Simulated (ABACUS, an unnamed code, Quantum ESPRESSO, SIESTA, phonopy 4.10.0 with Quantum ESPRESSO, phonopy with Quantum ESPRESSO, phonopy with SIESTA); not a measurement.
# CsCdH3 (Pm-3m): modes at Γ in several programs

Is this structure of CsCdH3 (Pm-3m) stable at the zone centre, and do the programs agree?

Method: DFT LDA, plane waves, GBRV ultrasoft pseudopotentials (first level), in Quantum ESPRESSO 7.5.

The structure was built from a prototype and need not be the compound's stable phase.

## Step 1: Set-up

It takes space group Pm-3m (No. 221, cubic). The conventional cell has a = 4.559 Å, b = 4.559 Å, c = 4.559 Å, α = 90.00°, β = 90.00°, γ = 90.00°. Nearest to Cs lie 12 H at 3.22 Å. Cd has 6 H at 2.28 Å nearest. H has 2 Cd at 2.28 Å and 4 Cs at 3.22 Å and 8 H at 3.22 Å nearest. Farther neighbours are not listed.

## Step 2: A first look

A cheap run with smearing and empty bands tells whether the crystal has a gap, which sets the smearing width and the k meshes later on.

This step: DFT LDA, scalar-relativistic, plane waves, PAW; PAW set soft_1 (unnamed code).

input.yaml reads:

```yaml
crystal:
  lattice:
    - [4.559, 0.0, 0.0]
    - [0.0, 4.559, 0.0]
    - [0.0, 0.0, 4.559]
  atoms:
    - { symbol: Cs, position: [0.0, 0.0, 0.0] }
    - { symbol: Cd, position: [0.5, 0.5, 0.5] }
    - { symbol: H, position: [0.5, 0.5, 0.0] }
    - { symbol: H, position: [0.5, 0.0, 0.5] }
    - { symbol: H, position: [0.0, 0.5, 0.5] }
kpoints:
  mp_grid: { grid: [4, 4, 4] }
hamiltonian:
  xc: lda
  pseudopotentials: { kind: paw, paw: { folder: soft_1 }, xc_functional: pbe }
scf:
  occupations: { method: gaussian, width: 0.1 }
output:
  forces: true
  stress: true
  eigenvalues: true
```

On the command line:

```console
dft run input.yaml --threads 2 --pin off --max-ram 5120MiB --backend cpu --events-out ev --progress --plain --runs-dir out
```

Numbers of over 12 decimals in the logs are rounded to 6 here.

The log of the run:

```text
Engine: dft, x86_64-unknown-linux-gnu
Pseudopotentials: kind: paw
Pseudopotential: Cs, paw, valence charge 9, recommended cutoff 420 eV (normal), soft_1/Cs.paw
Pseudopotential: Cd, paw, valence charge 20, recommended cutoff 420 eV (normal), soft_1/Cd.paw
Pseudopotential: H, paw, valence charge 1, recommended cutoff 420 eV (normal), soft_1/H.paw
Functional definition: SPW92
  exchange = slater_x
  correlation = pw_c
Crystal: 5 atoms, lattice volume = 94.756 Å³
Basis set: ecut = 420 eV, 1863 PW (Γ)
Bands: 21, of which v1, the nominal top of the filled ones, is band 16 counted from 1 (15 counted from 0)
Symmetry: 48 space group operations
Space group: Pm-3m (ITA 221), of the structure as read, at distance tolerance 4.6e-5 Å
k-points: 10 of 64
Non-local potential: Cs, projectors of the file, l = 0: 3, l = 1: 2, l = 2: 2, l = 3: 2
Non-local potential: Cd, projectors of the file, l = 0: 3, l = 1: 2, l = 2: 2, l = 3: 1
[...]
--- Forces (eV/Å), atoms counted from 1 ---
  atom   1  Cs    -0.00000000     0.00000000     0.00000000
  atom   2  Cd     0.00000000    -0.00000000    -0.00000000
  atom   3  H     -0.00000000    -0.00000000     0.00000000
  atom   4  H     -0.00000000    -0.00000000    -0.00000000
  atom   5  H      0.00000000     0.00000000     0.00000000
  max |Σ_I F_I| component: 4.69e-28 eV/Å
--- Stress (GPa, compression-positive) ---
       -6.800435       0.000000       0.000000
        0.000000      -6.800435       0.000000
        0.000000      -0.000000      -6.800435
  P = ⅓ Tr σ = -6.8004 GPa (-68.004 kbar)
--- Band table (eV; the first three rows and the last of 10) ---
  k-point 0: bands = [... 12 lower, -2.7760, -0.6851, 4.6179, 4.6179, 8.8793, 8.8793, 8.8793, 10.7278, ... 1 higher]
  k-point 1: bands = [... 12 lower, -2.6201, -0.0009, 3.5616, 4.7919, 8.4619, 8.4619, 8.8663, 9.5929, ... 1 higher]
  k-point 2: bands = [... 12 lower, -2.5297, 1.1037, 2.0280, 5.0043, 8.0861, 8.0861, 8.7690, 9.8103, ... 1 higher]
  k-point 9: bands = [... 12 lower, -2.6039, 2.2571, 2.2571, 2.2571, 3.5730, 11.2114, 11.2114, 11.2114, ... 1 higher]
[key lines of the parts left out:]
SCF converged after 8 iterations
Free energy (F): -13669.585026 eV
Fermi energy:    5.034834 eV
```

Run time: 0.49 s. Hardware: 2 threads of Intel Xeon 6975P-C (Granite Rapids), shared host; peak memory 0.38 GiB.

Numbers from this step:

```yaml
pressure: -6.800 GPa
volume_per_atom: 18.95 Å³
gap_on_the_k_mesh: 0 eV
```

No gap opens on this mesh, so smearing is kept; the start stands at -6.8 GPa.

## Step 3: Relaxing the cell, Quantum ESPRESSO LDA

A level has its own equilibrium cell, which is sought here; levels that aren't relaxed below take the first one's cell. Plane waves with GBRV ultrasoft potentials: the basis doesn't move with the atoms and converges with the cutoff.

This step: DFT LDA, plane waves, GBRV ultrasoft pseudopotentials (Quantum ESPRESSO 7.5).

relax.py reads:

```python
import os
import numpy as np
from ase.io import read, write
from ase.calculators.espresso import Espresso, EspressoProfile
from ase.constraints import FixSymmetry
from ase.optimize import BFGS
from ase.filters import FrechetCellFilter

def calculator(label):
    return Espresso(profile=EspressoProfile(command='mpirun -n 2 pw.x -nk 2', pseudo_dir=os.path.abspath('pseudo')), directory=label,
                    pseudopotentials={'Cs': 'Cs.upf', 'Cd': 'Cd.upf', 'H': 'H.upf'}, kpts=(8, 8, 8),
                    input_data=dict(ecutwfc=54.0, ecutrho=324.0, occupations='smearing', smearing='fd', degauss=0.00735, conv_thr=1e-10,
                                    mixing_beta=0.7, electron_maxstep=200, tprnfor=True, tstress=True))

atoms = read('POSCAR')
atoms.set_constraint(FixSymmetry(atoms, symprec=1e-3))
atoms.calc = calculator('relax')
opt = BFGS(FrechetCellFilter(atoms), trajectory='relax.traj')
if not opt.run(fmax=0.002, steps=80):
    raise RuntimeError('relaxation not converged')
print('cell', atoms.cell.cellpar().round(4), 'volume per atom', round(atoms.get_volume() / len(atoms), 4))
```

POSCAR reads:

```
Cs Cd H 
 1.0000000000000000
     4.5590000000000002    0.0000000000000000    0.0000000000000000
     0.0000000000000000    4.5590000000000002    0.0000000000000000
     0.0000000000000000    0.0000000000000000    4.5590000000000002
 Cs  Cd  H  
   1   1   3
Direct
  0.0000000000000000  0.0000000000000000  0.0000000000000000
  0.5000000000000000  0.5000000000000000  0.5000000000000000
  0.5000000000000000  0.5000000000000000  0.0000000000000000
  0.5000000000000000  0.0000000000000000  0.5000000000000000
  0.0000000000000000  0.5000000000000000  0.5000000000000000
```

On the command line:

```console
python relax.py
```

The log of the run:

```text
[clock times left out]
Step          Energy          fmax
BFGS:    0    -2462.400660        0.843113
BFGS:    1    -2462.429210        0.827782
BFGS:    2    -2462.813138        0.523292
BFGS:    3    -2462.982124        0.108155
BFGS:    4    -2462.982096        0.021350
BFGS:    5    -2462.983532        0.000622
cell [ 4.162  4.162  4.162 90.    90.    90.   ] volume per atom 14.4188
```

Relaxation path:

```
step  energy less that of the first step (eV)  volume (Å³)
   1                                   0.0000        94.76
   2                                  -0.0285        94.07
   3                                  -0.4125        83.44
   4                                  -0.5815        74.00
   5                                  -0.5814        71.72
   6                                  -0.5829        72.09
```

```
conventional cell, symmetrised  before  after   change
                         a (Å)   4.559  4.162   -8.7 %
                         b (Å)   4.559  4.162   -8.7 %
                         c (Å)   4.559  4.162   -8.7 %
              volume (Å³/atom)   18.95  14.42  -23.9 %
```

Final coordinates:

```cif
data_structure
_symmetry_space_group_name_H-M 'P 1'
_symmetry_Int_Tables_number 1
_cell_length_a 4.1620
_cell_length_b 4.1620
_cell_length_c 4.1620
_cell_angle_alpha 90.000
_cell_angle_beta 90.000
_cell_angle_gamma 90.000
_cell_volume 72.09
loop_
_atom_site_label
_atom_site_type_symbol
_atom_site_fract_x
_atom_site_fract_y
_atom_site_fract_z
_atom_site_occupancy
Cs1 Cs 0.00000 0.00000 0.00000 1
Cd2 Cd 0.50000 0.50000 0.50000 1
H3 H 0.50000 0.50000 0.00000 1
H4 H 0.50000 0.00000 0.50000 1
H5 H 0.00000 0.50000 0.50000 1
```

Numbers from this step:

```
volume per atom : 14.42 Å³
```

The cutoff is raised for this step, since the stress converges more slowly than the forces and a low one would shrink the cell.

## Step 4: Forces on displaced atoms, Quantum ESPRESSO LDA (own cell)

At the zone centre all cells move alike, so single atoms of the unit cell are moved, by 0.01 Å along the few directions that symmetry leaves unlike.

forces.py reads:

```python
import os
import numpy as np
from ase.io import read, write
from ase.calculators.espresso import Espresso, EspressoProfile
from glob import glob

def calculator(label):
    return Espresso(profile=EspressoProfile(command='mpirun -n 2 pw.x -nk 2', pseudo_dir=os.path.abspath('pseudo')), directory=label,
                    pseudopotentials={'Cs': 'Cs.upf', 'Cd': 'Cd.upf', 'H': 'H.upf'}, kpts=(8, 8, 8),
                    input_data=dict(ecutwfc=40.0, ecutrho=240.0, occupations='smearing', smearing='fd', degauss=0.00735, conv_thr=1e-10,
                                    mixing_beta=0.7, electron_maxstep=200, tprnfor=True, tstress=False))

forces = []
for name in sorted(glob('POSCAR-*')):
    atoms = read(name, format='vasp')
    atoms.calc = calculator(name.replace('POSCAR', 'disp'))
    forces.append(atoms.get_forces())
    print(name, 'energy', round(atoms.get_potential_energy(), 6), 'eV  largest force', round(float(abs(forces[-1]).max()), 5), 'eV/A', flush=True)
np.save('forces.npy', np.array(forces))
```

POSCAR reads:

```
Cs Cd H 
 1.0000000000000000
     4.1619814999999996    0.0000000000000000    0.0000000000000000
     0.0000000000000000    4.1619814999999996    0.0000000000000000
     0.0000000000000000    0.0000000000000000    4.1619814999999996
 Cs  Cd  H  
   1   1   3
Direct
  0.0000000000000000  0.0000000000000000  0.0000000000000000
  0.5000000000000000  0.5000000000000000  0.5000000000000000
  0.5000000000000000  0.5000000000000000  0.0000000000000000
  0.5000000000000000  0.0000000000000000  0.5000000000000000
  0.0000000000000000  0.5000000000000000  0.5000000000000000
```

displace.py reads:

```python
import phonopy
from phonopy.interface.calculator import read_crystal_structure, write_supercells_with_displacements

cell, info = read_crystal_structure('POSCAR', interface_mode='vasp')
ph = phonopy.Phonopy(cell, supercell_matrix=[1, 1, 1], primitive_matrix='P')
ph.generate_displacements(distance=0.01)
write_supercells_with_displacements('vasp', ph.supercell, ph.supercells_with_displacements)
ph.save('phonopy_disp.yaml')
print(len(ph.supercells_with_displacements), 'displaced supercells of', len(ph.supercell), 'atoms')
```

On the command line:

```console
python displace.py
python forces.py
```

The log of the run:

```text
POSCAR-001 energy -2462.951414 eV  largest force 0.0397 eV/A
POSCAR-002 energy -2462.951437 eV  largest force 0.02251 eV/A
POSCAR-003 energy -2462.951476 eV  largest force 0.01923 eV/A
```

The largest force components lie between 0.019 and 0.040 eV/Å. The forces are taken at 40 Ry, well under the cutoff of the relaxation, so they carry a larger basis error.

## Step 5: From forces to phonons, Quantum ESPRESSO LDA (own cell)

Forces over shifts give the constants, symmetry fills in the rest, and the drift of the forces is removed so that the acoustic modes vanish at Γ.

phonons.py reads:

```python
import numpy as np
import phonopy

ph = phonopy.load('phonopy_disp.yaml', produce_fc=False, is_nac=False)
f = np.load('forces.npy')
ph.forces = f - f.mean(axis=1, keepdims=True)
ph.produce_force_constants()
ph.symmetrize_force_constants()
ph.run_qpoints([[0, 0, 0]])
print('THz', np.round(ph.qpoints.frequencies[0], 3))
ph.set_irreps([0, 0, 0], degeneracy_tolerance=0.05)
ph.show_irreps()
```

On the command line:

```console
python phonons.py
```

The log of the run:

```text
THz [-0.    -0.     0.     2.854  2.854  2.854 16.566 16.566 16.566 20.59
 20.59  20.59  28.482 28.482 28.482]

-------------------------------
  Irreducible representations
-------------------------------
q-point: [0. 0. 0.]
Point group: m-3m
Point group at q-point: m-3m

Original rotation matrices:

     1         2         3         4         5         6
 --------  --------  --------  --------  --------  --------
  1  0  0  -1  0  0   0 -1  0   0  1  0  -1  0  0   1  0  0
  0  1  0   0 -1  0   1  0  0  -1  0  0   0 -1  0   0  1  0
  0  0  1   0  0 -1   0  0  1   0  0 -1   0  0  1   0  0 -1

     7         8         9        10        11        12
 --------  --------  --------  --------  --------  --------
  0  1  0   0 -1  0   1  0  0  -1  0  0   0 -1  0   0  1  0
 -1  0  0   1  0  0   0 -1  0   0  1  0  -1  0  0   1  0  0
  0  0  1   0  0 -1   0  0 -1   0  0  1   0  0 -1   0  0  1

    13        14        15        16        17        18
 --------  --------  --------  --------  --------  --------
 -1  0  0   1  0  0   0  1  0   0 -1  0   0  0  1   0  0 -1
  0  1  0   0 -1  0   1  0  0  -1  0  0   1  0  0  -1  0  0
  0  0 -1   0  0  1   0  0 -1   0  0  1   0  1  0   0 -1  0

    19        20        21        22        23        24
 --------  --------  --------  --------  --------  --------
  0  0  1   0  0 -1   0  0  1   0  0 -1   0  0  1   0  0 -1
  0 -1  0   0  1  0  -1  0  0   1  0  0   0  1  0   0 -1  0
  1  0  0  -1  0  0   0 -1  0   0  1  0  -1  0  0   1  0  0

    25        26        27        28        29        30
 --------  --------  --------  --------  --------  --------
  0  0 -1   0  0  1   0  0 -1   0  0  1   0  0 -1   0  0  1
  1  0  0  -1  0  0   0 -1  0   0  1  0  -1  0  0   1  0  0
  0 -1  0   0  1  0  -1  0  0   1  0  0   0  1  0   0 -1  0

    31        32        33        34        35        36
 --------  --------  --------  --------  --------  --------
  0  0 -1   0  0  1   0  1  0   0 -1  0   1  0  0  -1  0  0
[...]
37        38        39        40        41        42
 --------  --------  --------  --------  --------  --------
[...]
43        44        45        46        47        48
 --------  --------  --------  --------  --------  --------
[...]
Transformation matrix:

 1.000  0.000  0.000
 0.000  1.000  0.000
 0.000  0.000  1.000

Rotation matrices after transformation matrix:

     E         i        C4        S4       C4^2       sgh
 --------  --------  --------  --------  --------  --------
[...]
C4        S4       C4^2       sgh       C2        sgd
 --------  --------  --------  --------  --------  --------
[...]
C4^2       sgh       C2        sgd       C3        S6
 --------  --------  --------  --------  --------  --------
[...]
C2        sgd       C3        S6        C4        S4
 --------  --------  --------  --------  --------  --------
[...]
C3        S6        C2        sgd       C3        S6
 --------  --------  --------  --------  --------  --------
[...]
C4        S4        C3        S6        C4        S4
 --------  --------  --------  --------  --------  --------
[...]
0  1  0   0 -1  0   0  0  1   0  0 -1   0  0  1   0  0 -1
  1  0  0  -1  0  0   1  0  0  -1  0  0   0 -1  0   0  1  0

    C3        S6        C2        sgd       C3        S6
 --------  --------  --------  --------  --------  --------
  0 -1  0   0  1  0  -1  0  0   1  0  0   0 -1  0   0  1  0
  0  0  1   0  0 -1   0  0  1   0  0 -1   0  0 -1   0  0  1
 -1  0  0   1  0  0   0  1  0   0 -1  0   1  0  0  -1  0  0

    C2        sgd       C3        S6        C4        S4
 --------  --------  --------  --------  --------  --------
 -1  0  0   1  0  0   0  1  0   0 -1  0   1  0  0  -1  0  0
  0  0 -1   0  0  1   0  0 -1   0  0  1   0  0 -1   0  0  1
  0 -1  0   0  1  0  -1  0  0   1  0  0   0  1  0   0 -1  0

Character table:

  1 (  -0.000): T1u
    ( 3,   0.0) ( 3, 180.0) ( 1,   0.0) ( 1, 180.0) ( 1, 180.0) ( 1,   0.0)
    ( 1,   0.0) ( 1, 180.0) ( 1, 180.0) ( 1,   0.0) ( 1, 180.0) ( 1,   0.0)
    ( 1, 180.0) ( 1,   0.0) ( 1, 180.0) ( 1,   0.0) ( 0,   0.0) ( 0,   0.0)
    ( 1, 180.0) ( 1,   0.0) ( 0,   0.0) ( 0,   0.0) ( 1,   0.0) ( 1, 180.0)
    ( 0,   0.0) ( 0,   0.0) ( 1, 180.0) ( 1,   0.0) ( 0,   0.0) ( 0,   0.0)
    ( 1,   0.0) ( 1, 180.0) ( 0,   0.0) ( 0,   0.0) ( 1,   0.0) ( 1, 180.0)
    ( 0,   0.0) ( 0,   0.0) ( 1, 180.0) ( 1,   0.0) ( 0,   0.0) ( 0,   0.0)
    ( 1, 180.0) ( 1,   0.0) ( 0,   0.0) ( 0,   0.0) ( 1,   0.0) ( 1, 180.0)

  4 (   2.854): T1u
    ( 3,   0.0) ( 3, 180.0) ( 1,   0.0) ( 1, 180.0) ( 1, 180.0) ( 1,   0.0)
    ( 1,   0.0) ( 1, 180.0) ( 1, 180.0) ( 1,   0.0) ( 1, 180.0) ( 1,   0.0)
    ( 1, 180.0) ( 1,   0.0) ( 1, 180.0) ( 1,   0.0) ( 0,   0.0) ( 0,   0.0)
    ( 1, 180.0) ( 1,   0.0) ( 0,   0.0) ( 0,   0.0) ( 1,   0.0) ( 1, 180.0)
    ( 0,   0.0) ( 0,   0.0) ( 1, 180.0) ( 1,   0.0) ( 0,   0.0) ( 0,   0.0)
    ( 1,   0.0) ( 1, 180.0) ( 0,   0.0) ( 0,   0.0) ( 1,   0.0) ( 1, 180.0)
    ( 0,   0.0) ( 0,   0.0) ( 1, 180.0) ( 1,   0.0) ( 0,   0.0) ( 0,   0.0)
    ( 1, 180.0) ( 1,   0.0) ( 0,   0.0) ( 0,   0.0) ( 1,   0.0) ( 1, 180.0)

  7 (  16.566): T1u
[...]
10 (  20.590): T2u
[...]
13 (  28.482): T1u
    ( 3,   0.0) ( 3, 180.0) ( 1,   0.0) ( 1, 180.0) ( 1, 180.0) ( 1,   0.0)
    ( 1,   0.0) ( 1, 180.0) ( 1, 180.0) ( 1,   0.0) ( 1, 180.0) ( 1,   0.0)
    ( 1, 180.0) ( 1,   0.0) ( 1, 180.0) ( 1,   0.0) ( 0,   0.0) ( 0,   0.0)
    ( 1, 180.0) ( 1,   0.0) ( 0,   0.0) ( 0,   0.0) ( 1,   0.0) ( 1, 180.0)
    ( 0,   0.0) ( 0,   0.0) ( 1, 180.0) ( 1,   0.0) ( 0,   0.0) ( 0,   0.0)
    ( 1,   0.0) ( 1, 180.0) ( 0,   0.0) ( 0,   0.0) ( 1,   0.0) ( 1, 180.0)
    ( 0,   0.0) ( 0,   0.0) ( 1, 180.0) ( 1,   0.0) ( 0,   0.0) ( 0,   0.0)
    ( 1, 180.0) ( 1,   0.0) ( 0,   0.0) ( 0,   0.0) ( 1,   0.0) ( 1, 180.0)
```

Numbers from this step:

* highest optical zone-centre mode (no LO-TO term): 950.1 cm⁻¹
* lowest optical zone-centre mode: 95.19 cm⁻¹

No LO-TO term; unit eigenvectors of the mass-weighted matrix. Modes at Γ, with each element's share of the kinetic energy:

```
mode  frequency (cm⁻¹)  symmetry  Cs %  Cd %  H %
   1               0.0       T1u    54    45    1
   2               0.0       T1u    54    45    1
   3               0.0       T1u    54    45    1
   4              95.2       T1u    45    55    0
   5              95.2       T1u    45    55    0
   6              95.2       T1u    45    55    0
   7             552.6       T1u     1     0   99
   8             552.6       T1u     1     0   99
   9             552.6       T1u     1     0   99
  10             686.8       T2u     0     0  100
  11             686.8       T2u     0     0  100
  12             686.8       T2u     0     0  100
  13             950.1       T1u     0     0  100
  14             950.1       T1u     0     0  100
  15             950.1       T1u     0     0  100
```

Displacements in mode 5 (95.2 cm⁻¹), the largest set to 1:
```
Cs1  0.00  0.00 -0.84
Cd2  0.00  0.01  1.00
H3   0.00  0.00 -0.31
H4   0.00  0.00 -0.46
H5   0.00  0.00 -0.46
```

Displacements in mode 8 (552.6 cm⁻¹), the largest set to 1:
```
Cs1  0.00  0.00 -0.02
Cd2  0.00  0.00 -0.01
H3   0.00  0.03  0.88
H4   0.00  0.03  1.00
H5   0.00  0.03  1.00
```

The lowest optical mode at Γ lies at 95 cm⁻¹.

[end of part 1 of 2]

[Host names and launcher messages were left out of these logs when they were recorded.]

[Logs are printed without paths, hosts, clocks, repeated set-up lines and the standing remarks that a program may print on its own settings, such as how far it seeks lower states.]

[Hosts, paths, dates, database ids (printed as entryN), source tags and the programs' standing remarks are cut or masked in the printed files.]
